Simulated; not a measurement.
# BaCS3 (built on the sites of a database entry of BaCO3): following an unstable mode

Aim: this structure of BaCS3 (built on the sites of a database entry of BaCO3) is to be tested for unstable modes, and one is followed downhill.

Main program and level: unnamed code; DFT PBEsol, scalar-relativistic, plane waves, PAW.

This is a report of a sequence of runs, with most program output left out.

The structure was built from a prototype and need not be the compound's stable phase.

### Step 1. The starting structure

It takes space group R3m (No. 160, trigonal). Conventional cell: a = 6.478 Å, b = 6.478 Å, c = 9.141 Å, α = 90.00°, β = 90.00°, γ = 120.00°. Nearest to Ba lie 4 C at 3.16 to 3.74 Å and 12 S at 3.24 to 3.63 Å. Nearest to C lie 6 S at 1.71 to 3.60 Å and 4 Ba at 3.16 to 3.74 Å. Nearest to S lie 2 C at 1.71 to 3.60 Å and 4 Ba at 3.24 to 3.63 Å. Farther neighbours and most contacts between anions are not listed.

### Step 2. Response at finite wavevector

The cell comes from relaxations at this level that are not shown. Stability and thermal properties need the whole zone. Linear response on a 2×2×2 q mesh gives force constants as far as a supercell of that size would, and the tensors from the zone-centre run are typed in so that the long-range dipole term is interpolated apart.

The input, input.yaml:

```yaml
crystal:
  lattice:
    - [3.2391003176, 1.8700954403, 3.0470884048]
    - [-3.2391003176, 1.8700954403, 3.0470884048]
    - [0.0, -3.7401908806, 3.0470884048]
  atoms:
    - { symbol: Ba, position: [0.1057154144, 0.1057154144, 0.1057154144] }
    - { symbol: C, position: [0.4513926755, 0.4513926755, 0.4513926755] }
    - { symbol: S, position: [0.1386536028, 0.5961196436, 0.5961196436] }
    - { symbol: S, position: [0.5961196436, 0.1386536028, 0.5961196436] }
    - { symbol: S, position: [0.5961196436, 0.5961196436, 0.1386536028] }
kpoints:
  mp_grid: { grid: [6, 6, 6] }
hamiltonian:
  xc: pbesol
scf:
  occupations: { method: fixed }
output:
  eigenvalues: true
phonons:
  method: dfpt
  qmesh: [2, 2, 2]
  temperatures: { t_max: 1000, t_step: 50 }
  qpath:
    path:
      - [[0.0, 0.0, 0.0], [0.5, 0.5, 0.5], [0.58222208, 0.41777792, 0.5]]
      - [[0.5, -0.41777792, 0.41777792], [0.5, 0.0, 0.0], [0.0, 0.0, 0.0], [0.45888896, -0.45888896, 0.0]]
      - [[0.54111104, 0.0, 0.45888896], [0.5, 0.0, 0.5], [0.0, 0.0, 0.0]]
    npoints: 10
  non_analytic_term:
    high_frequency_dielectric_tensor: [[7.0137, 0.0, 0.0], [0.0, 7.0137, 0.0], [0.0, 0.0, 4.5434]]
    born_effective_charges:
      - { species: Ba, tensor: [[3.0521, 0.0, 0.0], [0.0, 3.0521, 0.0], [0.0, 0.0, 2.6794]] }
      - { species: C, tensor: [[2.8407, 0.0, 0.0], [0.0, 2.8407, 0.0], [0.0, 0.0, -0.963]] }
      - { species: S, tensor: [[-2.3214, -0.6186, 0.1614], [-0.6186, -1.6071, 0.0932], [0.2456, 0.1418, -0.5721]] }
      - { species: S, tensor: [[-2.3214, 0.6186, -0.1614], [0.6186, -1.6071, 0.0932], [-0.2456, 0.1418, -0.5721]] }
      - { species: S, tensor: [[-1.25, 0.0, 0.0], [0.0, -2.6786, -0.1863], [0.0, -0.2836, -0.5721]] }
    source: "zone-centre run at this cell"
```

Started as:

```bash
> dft run input.yaml --threads 8 --pin off --max-ram 14336MiB --backend cpu --events-out ev --progress --plain --runs-dir out
```

The job ended after 2.3 min (8 threads of Arm Neoverse N1, shared host; peak memory 1.1 GiB).

Numbers from this step:

| Item | Value |
| --- | --- |
| gap on the k-mesh | 0.6910 eV |
| volume per atom | 22.15 Å³ |
| sum-rule residual before enforcement | 1.95e-5 eV/Å² |
| lowest frequency on the path | -54.93 cm⁻¹ |
| point group | 3m |
| highest frequency on the path or at a solved wavevector | 942.6 cm⁻¹ |
| highest optical mode at the zone centre (no LO-TO term) | 906.2 cm⁻¹ |
| lowest optical zone-centre mode | 54.47 cm⁻¹ |
| lowest mode on the q mesh (acoustic modes at Γ apart) | -54.93 cm⁻¹ |

Frequencies (cm⁻¹) solved at each irreducible wavevector; negative means imaginary. Frequencies by wavevector, by row:

```csv
q in reciprocal lattice units,star,mode 1,mode 2,mode 3,mode 4,mode 13,mode 14,mode 15
0 0 0,1,0,0,0,54.5,524.5,906.2,906.2
0 0 -0.5,3,41.1,41.4,77.3,91.6,518.5,891.9,934.2
0 -0.5 -0.5,3,35.2,47.3,67.3,83.1,517.4,921.5,923.2
-0.5 -0.5 -0.5,1,-54.9,-54.9,49,80,522.6,942.6,942.6
```

Interpolated from a 2×2×2 q mesh, with the LO-TO term (at Γ the limit along the path; where Γ stands inside the path, tables give the limit on arrival). Phonon branches along the path, in cm⁻¹:

```csv
point,branch 1,branch 2,branch 3,branch 4,branch 12,branch 13,branch 14,branch 15
Γ,0,0,0,108,492,528,906,906
halfway,29,29,58,94,494,526,923,923
T,-55,-55,49,80,498,523,943,943
halfway,-54,-51,49,80,498,522,942,942
H2,-51,-40,49,80,497,522,939,940
jump to H0,-51,-40,49,80,497,522,939,940
halfway,42,53,71,84,488,517,915,925
L,41,41,77,92,486,518,892,934
halfway,27,32,66,72,488,522,899,934
Γ,0,0,0,64,490,525,906,934
halfway,21,54,68,77,486,519,901,930
S0,36,48,69,83,489,517,920,924
jump to S2,36,48,69,83,489,517,920,924
halfway,36,48,68,83,489,517,921,923
F,35,47,67,83,489,517,922,923
halfway,43,43,67,89,490,522,914,921
Γ,0,0,0,77,490,526,906,924
```

Symmetry leaves 4 wavevectors to solve. The lowest mode among them, the acoustic zeros apart, lies at q = (-0.5, -0.5, -0.5) and is imaginary, 54.9i cm⁻¹, so the energy falls along it.

### Step 3. The mode frozen in, largest atomic shift 0 Å

The mode followed lies at q = (-0.5, -0.5, -0.5) with frequency 54.9i cm⁻¹ and is 2-fold degenerate, the softest among the wavevectors solved. At small amplitude the distorted cell has space group no. 9 by a symmetry search on the positions. The undistorted cell that holds it gives the zero of energy on the same k mesh.

System of this step: BaCS3 (built on the sites of a database entry of BaCO3). The structure is trigonal, space group R3m (No. 160). Conventional cell: a = 6.478 Å, b = 6.478 Å, c = 9.141 Å, α = 90.00°, β = 90.00°, γ = 120.00°. Nearest to Ba lie 4 C at 3.16 to 3.74 Å and 12 S at 3.24 to 3.63 Å. Nearest to C lie 6 S at 1.71 to 3.60 Å and 4 Ba at 3.16 to 3.74 Å. Nearest to S lie 2 C at 1.71 to 3.60 Å and 4 Ba at 3.24 to 3.63 Å. Farther neighbours and most contacts between anions are not listed.

The input, input.yaml:

```yaml
crystal:
  lattice:
    - [6.4782006351, 0.0, 0.0]
    - [3.2391003176, 5.6102863208, 0.0]
    - [0.0, 3.7401908806, 6.0941768097]
  atoms:
    - { symbol: Ba, position: [0.0528577072, 0.8942845856, 0.1585731216] }
    - { symbol: Ba, position: [0.5528577072, 0.8942845856, 0.6585731216] }
    - { symbol: C, position: [0.2256963377, 0.5486073245, 0.6770890132] }
    - { symbol: C, position: [0.7256963377, 0.5486073245, 0.1770890132] }
    - { symbol: S, position: [0.0693268014, 0.4038803564, 0.665446445] }
    - { symbol: S, position: [0.5693268014, 0.4038803564, 0.165446445] }
    - { symbol: S, position: [0.5267928422, 0.4038803564, 0.665446445] }
    - { symbol: S, position: [0.0267928422, 0.4038803564, 0.165446445] }
    - { symbol: S, position: [0.0693268014, 0.8613463972, 0.665446445] }
    - { symbol: S, position: [0.5693268014, 0.8613463972, 0.165446445] }
kpoints:
  mp_grid: { grid: [6, 6, 6] }
hamiltonian:
  xc: pbesol
scf:
  occupations: { method: gaussian, width: 0.02 }
output:
  forces: true
  stress: true
  eigenvalues: true
```

The job ended after 6.2 s (8 threads; peak memory 0.85 GiB; 45 s of CPU time).

This step gave:

```yaml
pressure: -0.001967 GPa
gap_on_the_k_mesh: 0.6912 eV
energy_from_the_undistorted_cell: 0 meV/atom
```

At this level the gap is 0.69 eV on the k-mesh of the self-consistent run, which can miss the band edges.

### Step 4. The mode frozen in, largest atomic shift 0.32 Å

The atoms are moved along the unstable eigenvector, the largest shift by 0.32 Å, with the cell fixed.

The input, input.yaml:

```yaml
crystal:
  lattice:
    - [6.4782006351, 0.0, 0.0]
    - [3.2391003176, 5.6102863208, 0.0]
    - [0.0, 3.7401908806, 6.0941768097]
  atoms:
    - { symbol: Ba, position: [0.0318092463, 0.9153330465, 0.1585731216] }
    - { symbol: Ba, position: [0.5739061681, 0.8732361247, 0.6585731216] }
    - { symbol: C, position: [0.2577469431, 0.5165567192, 0.6770890132] }
    - { symbol: C, position: [0.6936457324, 0.5806579299, 0.1770890132] }
    - { symbol: S, position: [0.0985247198, 0.374682438, 0.665446445] }
    - { symbol: S, position: [0.5401288829, 0.4330782748, 0.165446445] }
    - { symbol: S, position: [0.5730877811, 0.3461698849, 0.7053745308] }
    - { symbol: S, position: [-0.0195020967, 0.4615908279, 0.1255183592] }
    - { symbol: S, position: [0.0871091871, 0.8549795441, 0.6255183592] }
    - { symbol: S, position: [0.5515444156, 0.8677132503, 0.2053745308] }
kpoints:
  mp_grid: { grid: [6, 6, 6] }
hamiltonian:
  xc: pbesol
scf:
  occupations: { method: gaussian, width: 0.02 }
output:
  forces: true
  stress: true
  eigenvalues: true
```

Elapsed: 13 s, on 8 threads; peak memory 0.95 GiB; 1.7 min of CPU time.

This step gave:

| Quantity | Value |
| --- | --- |
| pressure | -0.3664 GPa |
| gap on the k-mesh | 1.062 eV |
| energy from the undistorted cell | -4.046 meV/atom |

The energy, extrapolated to zero smearing, is -4.05 meV/atom against the undistorted cell.

The run ends at a pressure of -0.37 GPa, with forces up to 0.42 eV/Å.

### Step 5. Energy along the mode, all amplitudes (two of the runs are shown above)

An imaginary frequency means negative curvature, so the energy should fall and then rise again as anharmonic terms take over.

Numbers from this step:

```yaml
depth_at_the_lowest_point_sampled: 4.046 meV/atom
largest_atomic_shift_at_that_point: 0.32 Å
```

Table of energy from the parent by largest atomic shift:

```csv
largest atomic shift (Å),energy from the parent (meV/atom)
0.000,0
0.040,-0.184
0.080,-0.713
0.140,-1.98
0.220,-3.83
0.320,-4.05
0.450,6.04
```

Displacement at unit largest shift by atom:

```csv
atom,x (Å),y (Å),z (Å),size
Ba1,-0.213,0.369,0.000,0.426
Ba2,0.213,-0.369,0.000,0.426
C3,0.324,-0.562,0.000,0.649
C4,-0.324,0.562,0.000,0.649
S5,0.296,-0.512,0.000,0.591
S6,-0.296,0.512,0.000,0.591
S7,0.353,-0.545,0.760,1.000
S8,-0.353,0.545,-0.760,1.000
S9,0.296,-0.578,-0.760,1.000
S10,-0.296,0.578,0.760,1.000
```

The lowest of the steps tried is at 0.32 Å, 4.05 meV/atom below the parent; the bottom of the well need not coincide with a step.

### Step 6. Relaxation from the frozen mode

Starting from the lowest point found, all atoms and the cell are let go, so that strain and other modes of the same symmetry can join in.

input.yaml, as its differences from that of step 4:

```diff
@@ -21,3 +21,3 @@
 scf:
-  occupations: { method: gaussian, width: 0.02 }
+  occupations: { method: fixed }
 output:
@@ -26 +26,6 @@
   eigenvalues: true
+relax:
+  adjacent_minimum: "off"
+  f_tol: 0.002
+  max_steps: 120
+  cell: { stress_tol: 0.03 }
```

Wall time 5.8 min (8 threads); peak memory 1.1 GiB; 46 min of CPU time.

Step by step:

```csv
step,energy less that of the first step (eV),largest force component (eV/Å),pressure (GPa),volume (Å³)
1,0.0000,0.4135,-0.37,221.49
2,-0.0373,0.3396,-0.60,226.11
3,-0.0539,0.3729,-0.40,226.78
4,-0.0711,0.2235,-0.47,228.14
5,-0.0839,0.1325,-0.25,227.89
6,-0.0900,0.1063,-0.10,227.43
7,-0.0988,0.0670,0.01,226.04
8,-0.1042,0.0275,0.10,223.96
9,-0.1046,0.0278,0.04,224.49
10,-0.1046,0.0063,-0.02,224.95
11,-0.1047,0.0163,0.02,224.57
12,-0.1047,0.0223,0.00,224.79
13,-0.1047,0.0024,0.00,224.84
14,-0.1047,0.0011,0.00,224.77
15*,-0.1100,0.0014,0.03,224.77
16,-0.1103,0.0183,0.02,224.70
17,-0.1103,0.0029,0.00,224.96
18,-0.1103,0.0055,0.00,224.95
19,-0.1103,0.0060,0.00,224.97
20,-0.1103,0.0057,0.00,225.04
21,-0.1103,0.0002,0.00,224.99
22*,-0.1104,0.0002,0.00,224.99
```

Relaxation steps marked * repeat the geometry before them on a plane-wave basis chosen anew for their cell, so energy and pressure can jump there. Relaxation steps 11, 12, 18, 20 were tried and not accepted.

Forces are held to the 2 operations that the run works with; a distortion that breaks them can't arise in this run.

```csv
cell as run,before,after,change
a (Å),6.478,6.438,-0.6 %
b (Å),6.478,6.438,-0.6 %
c (Å),7.150,7.515,+5.1 %
α (°),63.06,58.54,-7.2 %
β (°),90.00,84.95,-5.6 %
γ (°),60.00,60.43,+0.7 %
volume (Å³/atom),22.15,22.50,+1.6 %
```

The atoms that moved most (Å, as changes of fractional coordinates times the final cell):

```csv
atom,dx,dy,dz,length
S9,0.117,-0.101,-0.057,0.165
S8,-0.029,0.152,-0.057,0.165
S10,-0.085,0.038,0.122,0.154
S7,-0.009,-0.093,0.122,0.154
Ba2,0.078,-0.100,-0.008,0.127
Ba1,-0.047,0.117,-0.008,0.127
S6,-0.067,0.086,-0.048,0.119
S5,0.041,-0.101,-0.048,0.119
```

Final coordinates:

```cif
data_structure
_symmetry_space_group_name_H-M 'P 1'
_symmetry_Int_Tables_number 1
_cell_length_a 6.4384
_cell_length_b 6.4384
_cell_length_c 7.5149
_cell_angle_alpha 58.541
_cell_angle_beta 84.953
_cell_angle_gamma 60.426
_cell_volume 224.99
loop_
_atom_site_label
_atom_site_type_symbol
_atom_site_fract_x
_atom_site_fract_y
_atom_site_fract_z
_atom_site_occupancy
Ba1 Ba 0.01361 0.93734 0.15703 1
Ba2 Ba 0.59437 0.85658 0.65703 1
C3 C 0.27378 0.50119 0.67583 1
C4 C 0.67702 0.59794 0.17583 1
S5 S 0.11154 0.36198 0.65788 1
S6 S 0.51986 0.45366 0.15788 1
S7 S 0.58583 0.31547 0.72545 1
S8 S 0.95971 0.49554 0.11581 1
S9 S 0.11135 0.84390 0.61581 1
S10 S 0.54092 0.86038 0.22545 1
```

This step gave:

```yaml
pressure: 3.46e-4 GPa
gap_on_the_k_mesh: 1.365 eV
volume_per_atom: 22.50 Å³
```

The distorted start has space group Cc; the relaxation ends in Cc.

### Step 7. Results

| Property | Result |
| --- | --- |
| unstable mode of the parent | q = (-0.5, -0.5, -0.5), 55i cm⁻¹ |
| depth at the lowest point sampled | 4.05 meV/atom |
| largest atomic shift at that point | 0.32 Å |
| space group reached (within 0.01 Å) | Cc |
| energy gained over the parent (first relaxation, on the mesh of the frozen mode) | 15.1 meV/atom |
| volume per atom, phase reached | 22.5 Å³ |
| gap on the k-mesh, phase reached | 1.36 eV |

**Reading.** Along this mode the structure falls into Cc, 15.1 meV/atom below the parent. At the parent's cell the well is 4.046 meV/atom deep on the steps tried, with its lowest point at a shift of 0.32 Å. Relaxing atoms and cell changes the gain by +11.04 meV/atom against the lowest step (energies at zero smearing). Most of the total comes from this relaxation. The modes of the phase reached were not computed on this path. Of the 3 patterns followed to their end from this parent, this one reaches the lowest energy. Each path keeps the symmetry of its pattern, so a lower phase may lie along a pattern not tried. The program warns that the interpolation holds no quadrupole term, so branches close to Γ can be off in this crystal. Spin-orbit coupling is left out, which can matter for the heavy elements here. The starting cell was built on a prototype and not taken from a measurement, so the phase need not exist.

[Logs are printed without paths, hosts, clocks, repeated set-up lines and the standing remarks that a program may print on its own settings, such as how far it seeks lower states.]

[Hosts, paths, dates, database ids (printed as entryN), source tags and the programs' standing remarks are cut or masked in the printed files.]
